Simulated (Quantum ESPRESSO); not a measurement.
# 1T-SnS2, 2 layers, AA stacking: a series in the field along the normal, part 3 of 4

Wanted: a table for 1T-SnS2, 2 layers, AA stacking against the field along the normal, and what can be fitted to it.

Quantum ESPRESSO 7.5; plane-wave DFT, PBE, GBRV ultrasoft pseudopotentials.

So far. Step 2 (Relaxing cell and ions of the reference):  The last row is no step: it is a fresh SCF in the final cell with a new plane-wave basis, +22 meV from the row before, a sign that the cell is biased by the basis (Pulay stress).

## 5. Band structure, 0 V/Å

Bands along a path place the edges.

Input file m0.bands.in:

```
&control
  prefix = 'm0.bands'
  outdir = './out'
  pseudo_dir = './pseudo'
  calculation = 'bands'
  tefield = .true.
  dipfield = .true.
/
&system
  ibrav = 0
  nat = 6
  ntyp = 2
  ecutwfc = 40
  ecutrho = 200
  occupations = 'smearing'
  smearing = 'fd'
  degauss = 0.002
  edir = 3
  emaxpos = 0.97
  eopreg = 0.04
  eamp = 0.0
  nbnd = 32
/
&electrons
  conv_thr = 1e-07
  mixing_beta = 0.4
  electron_maxstep = 120
  mixing_mode = 'local-TF'
/
ATOMIC_SPECIES
  S   32.0600  s_pbe_v1.4.uspp.F.UPF
  Sn  118.7100  sn_pbe_v1.4.uspp.F.UPF
CELL_PARAMETERS angstrom
  3.64803620500000 0.00000000000000 0.00000000000000
  -1.82401810300000 3.15929202800000 0.00000000000000
  0.00000000000000 0.00000000000000 23.83033368500000
ATOMIC_POSITIONS crystal
  S   0.666666666700 0.333333333300 0.314154204400
  Sn  0.000000000000 0.000000000000 0.376644773400
  S   0.333333333300 0.666666666700 0.439059527300
  S   0.666666666700 0.333333333300 0.560940472700
  Sn  0.000000000000 0.000000000000 0.623355226600
  S   0.333333333300 0.666666666700 0.685845795600
K_POINTS crystal_b
4
  0.0000000000 0.0000000000 0.0000000000 10
  0.5000000000 0.0000000000 0.0000000000 10
  0.3333333333 0.3333333333 0.0000000000 10
  0.0000000000 0.0000000000 0.0000000000 1
```

The run is started by

```bash
$ cp -r out/m0.scf.save out/m0.bands.save
$ cp out/m0.scf.xml out/m0.bands.xml
$ OMP_NUM_THREADS=1 mpirun -n 4 pw.x -nk 4 -in m0.bands.in > m0.bands.out
```

Output:

```text
[banner, memory and clock lines left out]
Program PWSCF v.7.5 starts

          URL

     Presently no symmetry can be used with electric field

     Atomic positions and unit cell read from directory:
     ./out/m0.bands.save/

     G-vector sticks info

     bravais-lattice index     =            0
     lattice parameter (alat)  =       6.8938  a.u.
     unit-cell volume          =    1853.4276 (a.u.)^3
     number of atoms/cell      =            6
     number of atomic types    =            2
     number of electrons       =        52.00
     number of Kohn-Sham states=           32
     kinetic-energy cutoff     =      40.0000  Ry
     charge density cutoff     =     200.0000  Ry
     Exchange-correlation=  SLA  PW   PBX  PBC
                           (   1   4   3   4   0   0   0)

     celldm(1)=   6.893789  celldm(2)=   0.000000  celldm(3)=   0.000000
     celldm(4)=   0.000000  celldm(5)=   0.000000  celldm(6)=   0.000000

     crystal axes: (cart. coord. in units of alat)
               a(1) = (   1.000000   0.000000   0.000000 )
               a(2) = (  -0.500000   0.866025   0.000000 )
               a(3) = (   0.000000   0.000000   6.532373 )

     reciprocal axes: (cart. coord. in units 2 pi/alat)
               b(1) = (  1.000000  0.577350 -0.000000 )
               b(2) = (  0.000000  1.154701  0.000000 )
               b(3) = (  0.000000 -0.000000  0.153084 )

     PseudoPot. # 1 for S  read from file:
     ./pseudo/s_pbe_v1.4.uspp.F.UPF
     Pseudo is Ultrasoft + core correction, Zval =  6.0
     Generated by new atomic code, or converted to UPF format
     Using radial grid of  907 points,  6 beta functions with:
                l(1) =   0
                l(2) =   0
                l(3) =   1
                l(4) =   1
                l(5) =   2
                l(6) =   2
     Q(r) pseudized with  8 coefficients,  rinner =    1.300   1.300   1.300
                                                       1.300   1.300

     PseudoPot. # 2 for Sn read from file:
     ./pseudo/sn_pbe_v1.4.uspp.F.UPF
     Pseudo is Ultrasoft + core correction, Zval = 14.0
     Generated by new atomic code, or converted to UPF format
     Using radial grid of  891 points,  6 beta functions with:
                l(1) =   0
                l(2) =   0
                l(3) =   1
                l(4) =   1
                l(5) =   2
                l(6) =   2
     Q(r) pseudized with  8 coefficients,  rinner =    1.350   1.350   1.350
                                                       1.350   1.350

     atomic species   valence    mass     pseudopotential
     S                 6.00    32.06000     S ( 1.00)
     Sn               14.00   118.71000     Sn( 1.00)

     No symmetry found

   Cartesian axes

     site n.     atom                  positions (alat units)
         1        S      tau(   1) = (   0.5000000   0.2886751   2.0521725  )
         2        Sn     tau(   2) = (   0.0000000   0.0000000   2.4603842  )
         3        S      tau(   3) = (  -0.0000000   0.5773503   2.8681007  )
         4        S      tau(   4) = (   0.5000000   0.2886751   3.6642725  )
         5        Sn     tau(   5) = (   0.0000000   0.0000000   4.0719889  )
         6        S      tau(   6) = (  -0.0000000   0.5773503   4.4802006  )

     number of k points=    31  Fermi-Dirac smearing, width (Ry)=  0.0020
                       cart. coord. in units 2pi/alat
        k(    1) = (   0.0000000   0.0000000   0.0000000), wk =   0.0645161
        k(    2) = (   0.0500000   0.0288675   0.0000000), wk =   0.0645161
        k(    3) = (   0.1000000   0.0577350   0.0000000), wk =   0.0645161
        k(    4) = (   0.1500000   0.0866025   0.0000000), wk =   0.0645161
        k(    5) = (   0.2000000   0.1154701   0.0000000), wk =   0.0645161
        k(    6) = (   0.2500000   0.1443376   0.0000000), wk =   0.0645161
        k(    7) = (   0.3000000   0.1732051   0.0000000), wk =   0.0645161
        k(    8) = (   0.3500000   0.2020726   0.0000000), wk =   0.0645161
        k(    9) = (   0.4000000   0.2309401   0.0000000), wk =   0.0645161
        k(   10) = (   0.4500000   0.2598076   0.0000000), wk =   0.0645161
        k(   11) = (   0.5000000   0.2886751   0.0000000), wk =   0.0645161
        k(   12) = (   0.4833333   0.3175426   0.0000000), wk =   0.0645161
        k(   13) = (   0.4666667   0.3464102   0.0000000), wk =   0.0645161
        k(   14) = (   0.4500000   0.3752777   0.0000000), wk =   0.0645161
        k(   15) = (   0.4333333   0.4041452   0.0000000), wk =   0.0645161
        k(   16) = (   0.4166667   0.4330127   0.0000000), wk =   0.0645161
        k(   17) = (   0.4000000   0.4618802   0.0000000), wk =   0.0645161
        k(   18) = (   0.3833333   0.4907477   0.0000000), wk =   0.0645161
        k(   19) = (   0.3666667   0.5196152   0.0000000), wk =   0.0645161
        k(   20) = (   0.3500000   0.5484828   0.0000000), wk =   0.0645161
        k(   21) = (   0.3333333   0.5773503   0.0000000), wk =   0.0645161
        k(   22) = (   0.3000000   0.5196152   0.0000000), wk =   0.0645161
        k(   23) = (   0.2666667   0.4618802   0.0000000), wk =   0.0645161
        k(   24) = (   0.2333333   0.4041452   0.0000000), wk =   0.0645161
        k(   25) = (   0.2000000   0.3464102   0.0000000), wk =   0.0645161
        k(   26) = (   0.1666667   0.2886751   0.0000000), wk =   0.0645161
        k(   27) = (   0.1333333   0.2309401   0.0000000), wk =   0.0645161
        k(   28) = (   0.1000000   0.1732051   0.0000000), wk =   0.0645161
        k(   29) = (   0.0666667   0.1154701   0.0000000), wk =   0.0645161
        k(   30) = (   0.0333333   0.0577350   0.0000000), wk =   0.0645161
        k(   31) = (   0.0000000   0.0000000   0.0000000), wk =   0.0645161

     Dense  grid:    88595 G-vectors     FFT dimensions: (  32,  32, 216)

     Smooth grid:    63205 G-vectors     FFT dimensions: (  27,  27, 192)

     The potential is recalculated from file :
     ./out/m0.bands.save/charge-density

     negative rho (up, down):  4.630E-05 0.000E+00

     Adding external electric field

     Computed dipole along edir(3) :
        Dipole               -0.0000 Ry au,         -0.0001 Debye
        Dipole field         -0.0000 Ry au,

        Potential amp.        0.0000 Ry
        Total length         43.2315 bohr

     Starting wfcs are   34 randomized atomic wfcs

     Band Structure Calculation
     Davidson diagonalization with overlap
     c_bands:  1 eigenvalues not converged
     c_bands:  1 eigenvalues not converged

     ethr =  1.92E-10,  avg # of iterations = 69.5

     End of band structure calculation

          k = 0.0000 0.0000 0.0000 (  7837 PWs)   bands (ev):

[...]
k = 0.4500 0.2598 0.0000 (  7930 PWs)   bands (ev):

   -21.1200 -21.1198 -21.0172 -21.0171 -21.0105 -21.0103 -20.9486 -20.9485
   -20.9483 -20.9481 -12.0243 -11.9603 -11.3284 -11.2791  -6.9427  -6.8528
    -4.6955  -4.4544  -2.6442  -2.4927  -2.4020  -2.1367  -0.9373  -0.7562
    -0.6179  -0.4347   1.3253   1.4919   4.4725   4.5839   5.6780   5.9909

          k = 0.5000 0.2887 0.0000 (  7922 PWs)   bands (ev):

   -21.1221 -21.1219 -21.0180 -21.0178 -21.0104 -21.0103 -20.9469 -20.9469
   -20.9468 -20.9468 -11.9162 -11.8579 -11.3460 -11.3104  -7.0209  -6.9358
    -4.7592  -4.5180  -2.6190  -2.5218  -2.4311  -2.1314  -0.9572  -0.7622
    -0.6290  -0.4442   1.2831   1.4426   4.4483   4.5636   5.6674   5.9806

          k = 0.4833 0.3175 0.0000 (  7950 PWs)   bands (ev):

   -21.1212 -21.1210 -21.0175 -21.0174 -21.0112 -21.0111 -20.9475 -20.9473
   -20.9470 -20.9468 -11.9092 -11.8511 -11.3433 -11.3080  -7.0211  -6.9387
    -4.7491  -4.5079  -2.6388  -2.5710  -2.4708  -2.1415  -0.9619  -0.7541
    -0.6476  -0.4826   1.3336   1.4854   4.5112   4.6118   5.6816   5.9667

          k = 0.4667 0.3464 0.0000 (  7949 PWs)   bands (ev):

   -21.1188 -21.1186 -21.0161 -21.0160 -21.0134 -21.0133 -20.9489 -20.9488
   -20.9473 -20.9471 -11.8884 -11.8312 -11.3356 -11.3013  -7.0222  -6.9478
    -4.7192  -4.4776  -2.7403  -2.7015  -2.5312  -2.1828  -0.9763  -0.7579
    -0.6922  -0.5685   1.4741   1.5997   4.6892   4.7460   5.7262   5.9441

          k = 0.4500 0.3753 0.0000 (  7941 PWs)   bands (ev):

   -21.1148 -21.1146 -21.0171 -21.0170 -21.0138 -21.0136 -20.9513 -20.9511
   -20.9477 -20.9475 -11.8543 -11.7988 -11.3239 -11.2913  -7.0253  -6.9638
    -4.6697  -4.4274  -2.9398  -2.8803  -2.5621  -2.2721  -0.9991  -0.8591
    -0.7399  -0.6053   1.6769   1.7507   4.9347   4.9538   5.8046   5.9478

          k = 0.4333 0.4041 0.0000 (  7933 PWs)   bands (ev):

   -21.1095 -21.1093 -21.0220 -21.0219 -21.0106 -21.0104 -20.9544 -20.9543
   -20.9483 -20.9481 -11.8080 -11.7549 -11.3099 -11.2799  -7.0320  -6.9876
    -4.6011  -4.3579  -3.1767  -3.0772  -2.5965  -2.4152  -1.0309  -1.0228
    -0.7757  -0.5947   1.8994   1.9077   5.1306   5.2620   5.8889   6.0358

          k = 0.4167 0.4330 0.0000 (  7935 PWs)   bands (ev):

   -21.1032 -21.1030 -21.0281 -21.0280 -21.0066 -21.0064 -20.9581 -20.9580
   -20.9490 -20.9489 -11.7509 -11.7012 -11.2961 -11.2698  -7.0440  -7.0195
    -4.5145  -4.2698  -3.4116  -3.2685  -2.6594  -2.6053  -1.1949  -1.0392
    -0.7978  -0.5823   2.0159   2.1337   5.2913   5.5299   5.9412   5.9530

          k = 0.4000 0.4619 0.0000 (  7921 PWs)   bands (ev):

   -21.0961 -21.0959 -21.0350 -21.0349 -21.0018 -21.0017 -20.9623 -20.9622
   -20.9499 -20.9497 -11.6850 -11.6397 -11.2858 -11.2644  -7.0622  -7.0586
    -4.4113  -4.1644  -3.6211  -3.4363  -2.8262  -2.7663  -1.3113  -1.0494
    -0.8078  -0.5786   2.0866   2.3290   5.4056   5.5791   6.0210   6.0441

          k = 0.3833 0.4907 0.0000 (  7921 PWs)   bands (ev):

   -21.0885 -21.0883 -21.0426 -21.0424 -20.9966 -20.9964 -20.9669 -20.9667
   -20.9507 -20.9506 -11.6126 -11.5728 -11.2830 -11.2681  -7.1016  -7.0860
    -4.2943  -4.0440  -3.7904  -3.5688  -3.0584  -2.9177  -1.3645  -1.0652
    -0.8027  -0.5863   2.1155   2.4771   5.4809   5.5115   6.0911   6.2085

          k = 0.3667 0.5196 0.0000 (  7917 PWs)   bands (ev):

   -21.0808 -21.0806 -21.0504 -21.0503 -20.9910 -20.9909 -20.9715 -20.9714
   -20.9516 -20.9514 -11.5365 -11.5039 -11.2923 -11.2853  -7.1428  -7.1121
    -4.1695  -3.9190  -3.9052  -3.6599  -3.2811  -3.0954  -1.3597  -1.0997
    -0.7784  -0.6070   2.1172   2.5726   5.4638   5.5207   6.1580   6.2942

          k = 0.3500 0.5485 0.0000 (  7919 PWs)   bands (ev):

   -21.0731 -21.0729 -21.0582 -21.0581 -20.9856 -20.9854 -20.9762 -20.9760
   -20.9523 -20.9521 -11.4606 -11.4371 -11.3201 -11.3180  -7.1739  -7.1340
    -4.0541  -3.9805  -3.7860  -3.7086  -3.4654  -3.2644  -1.3116  -1.1575
    -0.7376  -0.6411   2.1086   2.6205   5.4580   5.5236   6.2195   6.3081

          k = 0.3333 0.5774 0.0000 (  7917 PWs)   bands (ev):

   -21.0659 -21.0658 -21.0655 -21.0653 -20.9807 -20.9807 -20.9806 -20.9805
   -20.9526 -20.9524 -11.3981 -11.3980 -11.3546 -11.3545  -7.1862  -7.1433
    -4.0001  -4.0001  -3.7210  -3.7210  -3.5468  -3.3489  -1.2354  -1.2354
    -0.6877  -0.6876   2.1036   2.6332   5.4908   5.4908   6.2745   6.2745

          k = 0.3000 0.5196 0.0000 (  7931 PWs)   bands (ev):

   -21.0785 -21.0783 -21.0522 -21.0521 -20.9888 -20.9887 -20.9748 -20.9747
   -20.9510 -20.9509 -11.5792 -11.5423 -11.2694 -11.2563  -7.1244  -7.0904
    -4.1439  -3.9556  -3.8481  -3.6537  -3.3165  -3.1010  -1.4212  -1.0589
    -0.7916  -0.5901   2.1332   2.6087   5.3586   5.6158   6.1405   6.3501

          k = 0.2667 0.4619 0.0000 (  7945 PWs)   bands (ev):

   -21.0869 -21.0868 -21.0411 -21.0409 -20.9950 -20.9949 -20.9748 -20.9746
   -20.9478 -20.9476 -11.8653 -11.8075 -11.2324 -11.1861  -6.9268  -6.9093
    -4.2410  -4.0526  -3.6647  -3.5157  -2.9246  -2.7001  -1.5770  -1.0546
    -0.7244  -0.5330   2.2225   2.5797   5.2374   5.6550   6.0870   6.3388

          k = 0.2333 0.4041 0.0000 (  7943 PWs)   bands (ev):

   -21.0900 -21.0898 -21.0326 -21.0325 -20.9988 -20.9987 -20.9774 -20.9773
   -20.9472 -20.9471 -12.2099 -12.1367 -11.2699 -11.1875  -6.6118  -6.6037
    -4.1548  -4.0038  -3.3838  -3.3760  -2.5024  -2.2721  -1.6070  -1.1562
    -0.5422  -0.5397   2.3511   2.5728   5.2086   5.5450   6.1666   6.2055

          k = 0.2000 0.3464 0.0000 (  7917 PWs)   bands (ev):

   -21.0876 -21.0875 -21.0273 -21.0272 -20.9999 -20.9998 -20.9805 -20.9804
   -20.9516 -20.9514 -12.5715 -12.4883 -11.3764 -11.2602  -6.2367  -6.2145
    -3.8791  -3.7588  -3.2755  -3.0707  -2.0911  -1.8531  -1.4611  -1.1715
    -0.6153  -0.3956   2.4966   2.5907   5.2655   5.4539   5.9564   6.1088

          k = 0.1667 0.2887 0.0000 (  7925 PWs)   bands (ev):

   -21.0810 -21.0808 -21.0257 -21.0255 -20.9983 -20.9982 -20.9831 -20.9829
   -20.9602 -20.9601 -12.9159 -12.8267 -11.5295 -11.3855  -5.8871  -5.8047
    -3.4515  -3.3340  -3.0926  -2.7733  -1.7279  -1.4715  -1.1908  -1.0487
    -0.7164  -0.3199   2.6378   2.6472   5.2891   5.3905   5.6231   5.8332

          k = 0.1333 0.2309 0.0000 (  7901 PWs)   bands (ev):

   -21.0717 -21.0716 -21.0277 -21.0276 -20.9945 -20.9944 -20.9856 -20.9854
   -20.9701 -20.9700 -13.2194 -13.1266 -11.6999 -11.5353  -5.6492  -5.4477
    -2.9525  -2.7668  -2.6804  -2.4424  -1.4688  -1.1429  -0.9160  -0.8289
    -0.7525  -0.3059   2.7197   2.7818   5.1121   5.1997   5.2687   5.5684

          k = 0.1000 0.1732 0.0000 (  7863 PWs)   bands (ev):

   -21.0621 -21.0620 -21.0328 -21.0327 -20.9908 -20.9906 -20.9892 -20.9890
   -20.9762 -20.9760 -13.4668 -13.3719 -11.8605 -11.6817  -5.5439  -5.1981
    -2.3903  -2.1119  -2.0672  -2.0141  -1.3701  -0.8778  -0.7758  -0.6105
    -0.5772  -0.3234   2.8146   2.8148   4.7711   4.8086   5.0099   5.3752

          k = 0.0667 0.1155 0.0000 (  7837 PWs)   bands (ev):

   -21.0541 -21.0539 -21.0394 -21.0392 -20.9975 -20.9973 -20.9836 -20.9834
   -20.9776 -20.9775 -13.6486 -13.5526 -11.9899 -11.8021  -5.5227  -5.0594
    -1.8110  -1.5205  -1.4884  -1.4254  -1.2534  -0.6933  -0.6326  -0.4843
    -0.4061  -0.3189   2.6100   2.8423   4.3199   4.3371   4.9924   5.1988

          k = 0.0333 0.0577 0.0000 (  7815 PWs)   bands (ev):

   -21.0488 -21.0487 -21.0449 -21.0448 -21.0021 -21.0019 -20.9793 -20.9792
   -20.9777 -20.9776 -13.7596 -13.6629 -12.0732 -11.8805  -5.5308  -4.9979
    -1.6204  -1.0315  -1.0094  -0.8859  -0.8677  -0.6137  -0.4555  -0.4392
    -0.3342  -0.2913   2.2370   2.7452   3.8444   3.8793   5.1453   5.1689

          k = 0.0000 0.0000 0.0000 (  7837 PWs)   bands (ev):

   -21.0470 -21.0470 -21.0469 -21.0469 -21.0036 -21.0034 -20.9777 -20.9777
   -20.9776 -20.9776 -13.7968 -13.7000 -12.1019 -11.9077  -5.5366  -4.9813
    -1.6154  -0.7492  -0.7492  -0.6941  -0.6941  -0.6626  -0.3744  -0.3744
    -0.3060  -0.3060   2.0334   2.6649   3.6324   3.6630   5.1643   5.1643

     XML data file, pseudopotentials, collected wavefunctions

                                        0.00s GPU  (     740 calls)
```

Run time: 42 s. Hardware: 4 MPI ranks of Arm Neoverse V2, shared host; peak memory 0.44 GiB; 2.8 min of CPU time.

Numbers from this step:

- valence top, on the run's zero: -0.2044 eV
- gap by band count: 1.487 eV

Band numbers count within the set of bands kept for display. Electronic bands along the path, in eV, zero at the highest filled level of the SCF mesh; v1 is the highest filled band, c1 the lowest empty one:

```csv
point,v4,v3,v2,v1,c1,c2,c3,c4
Γ,-0.17,-0.17,-0.10,-0.10,2.24,2.87,3.84,3.87
halfway,-0.95,-0.29,-0.20,-0.06,2.41,2.71,4.83,5.08
M,-0.75,-0.56,-0.42,-0.24,1.49,1.65,4.66,4.77
halfway,-0.99,-0.83,-0.59,-0.38,2.22,2.34,5.50,5.74
K,-1.03,-1.03,-0.48,-0.48,2.31,2.84,5.70,5.70
halfway,-0.98,-0.84,-0.51,-0.11,2.84,2.85,5.50,5.60
Γ,-0.17,-0.17,-0.10,-0.10,2.24,2.87,3.84,3.87
```

Along this path the valence top lies between Γ and M and the conduction bottom at M.

## 6. SCF with pw.x, 0.05 V/Å

Input file m1.scf.in:

```
&control
  prefix = 'm1.scf'
  outdir = './out'
  pseudo_dir = './pseudo'
  calculation = 'scf'
  tprnfor = .true.
  tefield = .true.
  dipfield = .true.
/
&system
  ibrav = 0
  nat = 6
  ntyp = 2
  ecutwfc = 40
  ecutrho = 200
  occupations = 'smearing'
  smearing = 'fd'
  degauss = 0.002
  edir = 3
  emaxpos = 0.97
  eopreg = 0.04
  eamp = 0.00097235
  nbnd = 32
/
&electrons
  conv_thr = 1e-09
  mixing_beta = 0.4
  electron_maxstep = 120
  mixing_mode = 'plain'
  startingpot = 'file'
/
ATOMIC_SPECIES
  S   32.0600  s_pbe_v1.4.uspp.F.UPF
  Sn  118.7100  sn_pbe_v1.4.uspp.F.UPF
CELL_PARAMETERS angstrom
  3.64803620500000 0.00000000000000 0.00000000000000
  -1.82401810300000 3.15929202800000 0.00000000000000
  0.00000000000000 0.00000000000000 23.83033368500000
ATOMIC_POSITIONS crystal
  S   0.666666666700 0.333333333300 0.314154204400
  Sn  0.000000000000 0.000000000000 0.376644773400
  S   0.333333333300 0.666666666700 0.439059527300
  S   0.666666666700 0.333333333300 0.560940472700
  Sn  0.000000000000 0.000000000000 0.623355226600
  S   0.333333333300 0.666666666700 0.685845795600
K_POINTS automatic
  12 12 1 0 0 0
```

The run is started by

```bash
$ cp -r out/m0.scf.save out/m1.scf.save
$ OMP_NUM_THREADS=1 mpirun -n 4 pw.x -nk 4 -in m1.scf.in > m1.scf.out
```

Output:

```text
[banner, memory and clock lines left out]
Program PWSCF v.7.5 starts
[...]
number of electrons       =        52.00
     number of Kohn-Sham states=           32
     kinetic-energy cutoff     =      40.0000  Ry
     charge density cutoff     =     200.0000  Ry
[...]
number of k points=    74  Fermi-Dirac smearing, width (Ry)=  0.0020
[...]
Dense  grid:    88595 G-vectors     FFT dimensions: (  32,  32, 216)
[...]
The initial density is read from file :
[...]
negative rho (up, down):  4.630E-05 0.000E+00
[...]
Starting wfcs are   34 randomized atomic wfcs
[...]
negative rho (up, down):  4.628E-05 0.000E+00
[...]
estimated scf accuracy    <       0.00380849 Ry
[...]
negative rho (up, down):  4.626E-05 0.000E+00
[...]
estimated scf accuracy    <       0.02728634 Ry
[...]
negative rho (up, down):  4.625E-05 0.000E+00
[...]
estimated scf accuracy    <       0.00001168 Ry
[...]
negative rho (up, down):  4.626E-05 0.000E+00
[...]
estimated scf accuracy    <       0.00000197 Ry
[...]
negative rho (up, down):  4.627E-05 0.000E+00
[...]
estimated scf accuracy    <       0.00000079 Ry
[...]
negative rho (up, down):  4.628E-05 0.000E+00
[...]
estimated scf accuracy    <       0.00000010 Ry
[...]
negative rho (up, down):  4.629E-05 0.000E+00
[...]
estimated scf accuracy    <          7.6E-09 Ry
[...]
negative rho (up, down):  4.629E-05 0.000E+00
[...]
estimated scf accuracy    <          2.0E-09 Ry
[...]
negative rho (up, down):  4.629E-05 0.000E+00
[...]
Computed dipole along edir(3) :
        Dipole                0.0587 Ry au,          0.1492 Debye
        Dipole field          0.0004 Ry au,
        E field amplitude [Ha a.u.]:  9.7235E-04
        Potential amp.        0.0497 Ry
        Total length         43.2315 bohr
[...]
the Fermi energy is     0.4538 ev
!    total energy              =    -415.02961609 Ry
     estimated scf accuracy    <          3.6E-10 Ry
     smearing contrib. (-TS)   =      -0.00000000 Ry
     internal energy E=F+TS    =    -415.02961609 Ry
[...]
one-electron contribution =   -1993.15013418 Ry
     hartree contribution      =    1014.08587696 Ry
     xc contribution           =    -119.94474761 Ry
     ewald contribution        =     683.97947955 Ry
     electric field correction =      -0.00009080 Ry
     convergence has been achieved in   9 iterations
     negative rho (up, down):  4.629E-05 0.000E+00
[...]
Total force =     0.005954     Total SCF correction =     0.000089
[...]
```

Elapsed: 1.9 min, on 4 MPI ranks; peak memory 0.8 GiB; 7.4 min of CPU time.

This step gave:

| Quantity | Value |
| --- | --- |
| free energy | -5646.7656 eV |
| Fermi energy | 0.4538 eV |
| dipole along the normal | 0.03106 e·Å |
| valence top, on the run's zero | -0.1952 eV |
| conduction bottom, on the run's zero | 1.287 eV |
| gap by band count | 1.482 eV |

[end of part 3 of 4]

[Logs are printed without paths, hosts, clocks, repeated set-up lines and the standing remarks that a program may print on its own settings, such as how far it seeks lower states.]

[Hosts, paths, dates, database ids (printed as entryN), source tags and the programs' standing remarks are cut or masked in the printed files.]

[Maps of the electrostatic potential energy from the unnamed code leave out the sawtooth potential of an applied field or a dipole correction, so their vacuum need not be flat; planar profiles and work functions include it.]
